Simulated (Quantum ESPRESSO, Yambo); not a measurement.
Planning a run of Quantum ESPRESSO 7.5 on GeSe (puckered monolayer (GeS type)). The input:

```
&control
  calculation = 'nscf'
  prefix = 'x'
  outdir = 'o'
  pseudo_dir = 'pseudo'
/
&system
  ibrav = 0
  nat = 4
  ntyp = 2
  ecutwfc = 116.0
  nbnd = 74
  force_symmorphic = .true.
/
&electrons
  conv_thr = 1e-9
  electron_maxstep = 80
  diago_full_acc = .true.
  diago_thr_init = 5e-6
/
ATOMIC_SPECIES
  Ge 72.63 Ge.upf
  Se 78.971 Se.upf
CELL_PARAMETERS angstrom
  4.2642688450 0.0000000000 0.0000000000
  0.0000000000 3.9777606120 0.0000000000
  0.0000000000 0.0000000000 14.0000000000
ATOMIC_POSITIONS crystal
  Ge 0.0923255785 0.0000000000 0.5864094126
  Se 0.5076744214 0.5000000000 0.5932777067
  Ge 0.5923255785 0.5000000000 0.4135901136
  Se 0.0076744214 0.0000000000 0.4067218195
K_POINTS automatic
  10 10 1 0 0 0
```

```sh
OMP_NUM_THREADS=1 mpirun -n 8 pw.x -nk 4 -in pw.in > pw.out
```

Estimate wall time and host memory on 8 MPI ranks of Arm Neoverse V1, shared host.

It took 66 s; on shared hardware allow 33 s to 2.2 min. Peak host memory was 1.6 GiB.

[Paths, hosts, dates, memory and timing lines, banners, echoed tables and standing remarks are left out of the program output.]

[Logs are printed without paths, hosts, clocks, repeated set-up lines and the standing remarks that a program may print on its own settings, such as how far it seeks lower states.]

[Runs of the session that timed out or met a known fault of the program may be left out.]

[Hosts, paths, dates, database ids (printed as entryN), source tags and the programs' standing remarks are cut or masked in the printed files.]
